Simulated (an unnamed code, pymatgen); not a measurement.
# Powder pattern of CdP3

```
sample
1.0
   10.5175603500     0.0000000000     0.0000000000
    0.0000000000     7.6667197500     0.0000000000
   -0.0420711600     0.0000000000     4.8438088000
Cd P
4 12
Direct
0.74193000 0.50000000 0.70587000
0.25807000 0.50000000 0.29413000
0.24193000 0.00000000 0.70587000
0.75807000 0.00000000 0.29413000
0.90551000 0.27757000 0.40353000
0.09449000 0.27757000 0.59647000
0.09449000 0.72243000 0.59647000
0.90551000 0.72243000 0.40353000
0.90746000 0.50000000 0.11392000
0.09254000 0.50000000 0.88608000
0.40551000 0.77757000 0.40353000
0.59449000 0.77757000 0.59647000
0.59449000 0.22243000 0.59647000
0.40551000 0.22243000 0.40353000
0.40746000 0.00000000 0.11392000
0.59254000 0.00000000 0.88608000
```

A made-up structure: cell and coordinates come from a PBE relaxation of a made-up starting structure.

Q: Which lines appear with Cu Kα (mean) X-rays, λ = 1.54184 Å between 10° and 50°, and how strong are they (lines of intensity 1 or more; no thermal factor)?

| 2θ (°) | d (Å) | I | hkl |
| --- | --- | --- | --- |
| 14.296 | 6.1953 | 27.5 | 110 |
| 16.860 | 5.2586 | 50.6 | 200 |
| 18.316 | 4.8438 | 27.6 | 001 |
| 23.204 | 3.8334 | 31.1 | 020 |
| 23.252 | 3.8254 | 100.0 | 1 1 -1 |
| 23.370 | 3.8065 | 53.5 | 111 |
| 24.884 | 3.5782 | 6.7 | 2 0 -1 |
| 25.103 | 3.5474 | 25.4 | 201 |
| 28.821 | 3.0977 | 74.7 | 220 |
| 29.721 | 3.0059 | 7.4 | 021 |
| 33.528 | 2.6728 | 65.6 | 3 1 -1 |
| 33.779 | 2.6535 | 52.3 | 311 |
| 34.100 | 2.6293 | 3.5 | 400 |
| 34.282 | 2.6157 | 10.7 | 2 2 -1 |
| 34.446 | 2.6036 | 10.0 | 221 |
| 37.122 | 2.4219 | 6.4 | 002 |
| 39.897 | 2.2596 | 7.2 | 1 1 -2 |
| 40.042 | 2.2518 | 13.6 | 112 |
| 40.800 | 2.2117 | 42.1 | 1 3 -1 |
| 40.871 | 2.2080 | 8.7 | 131 |
| 40.888 | 2.2071 | 17.6 | 2 0 -2 |
| 41.171 | 2.1926 | 5.2 | 202 |
| 41.654 | 2.1683 | 31.0 | 420 |
| 44.236 | 2.0475 | 18.9 | 022 |
| 44.673 | 2.0285 | 6.6 | 510 |
| 45.723 | 1.9843 | 3.2 | 4 2 -1 |
| 45.981 | 1.9738 | 15.7 | 421 |
| 47.313 | 1.9213 | 3.8 | 312 |
| 47.434 | 1.9167 | 21.6 | 040 |
| 47.789 | 1.9032 | 30.2 | 222 |
| 47.791 | 1.9032 | 18.4 | 3 3 -1 |
| 47.979 | 1.8962 | 11.1 | 331 |
| 48.510 | 1.8766 | 10.2 | 5 1 -1 |
| 48.819 | 1.8655 | 12.5 | 511 |

The strongest lines are 1 1 -1 at 23.25°, 220 at 28.82° and 3 1 -1 at 33.53°. These are simulated lines (pymatgen; kinematic powder X-ray diffraction, neutral independent atoms without anomalous dispersion, Lorentz-polarisation factor of an unpolarised beam without monochromator).

Intensity goes as |F|² × multiplicity × Lorentz-polarisation factor, with F = Σ f exp(−B s²) × Σ exp 2πi(hx + ky + lz) over the elements, s = sin θ/λ (f in electrons):

| hkl | s (Å⁻¹) | Cd: f·T × phase sum | P: f·T × phase sum | abs F | m | LP | I |
| --- | --- | --- | --- | --- | --- | --- | --- |
| 1 1 -1 | 0.131 | 43.06 × (-3.90) | 12.20 × (0.30) | 164.2 | 4 | 46.4 | 100.0 |
| 220 | 0.161 | 41.25 × (-3.98) | 11.31 × (-1.23) | 178.1 | 4 | 29.5 | 74.7 |
| 201 | 0.141 | 42.46 × (1.48) | 11.89 × (5.37) | 126.7 | 2 | 39.5 | 25.4 |

For 1 1 -1, |F| is 52 % of what all atoms in phase would give; for 201 it is 41 %.

Run times and hardware (CdP3), all on 4 threads of Intel Xeon Platinum 8581C at 2.10GHz (Emerald Rapids), shared host:

| program | run | level | atoms | k-mesh | cutoff | wall time |
| --- | --- | --- | --- | --- | --- | --- |
| pymatgen | X-ray powder pattern | – | – | – | – | 1.2 s |
| unnamed code | cell relaxation | PBE | 8 | 5×5×7 | 420 eV | 75 s |

[Logs are printed without paths, hosts, clocks, repeated set-up lines and the standing remarks that a program may print on its own settings, such as how far it seeks lower states.]

[A formula made up here can match a known compound.]
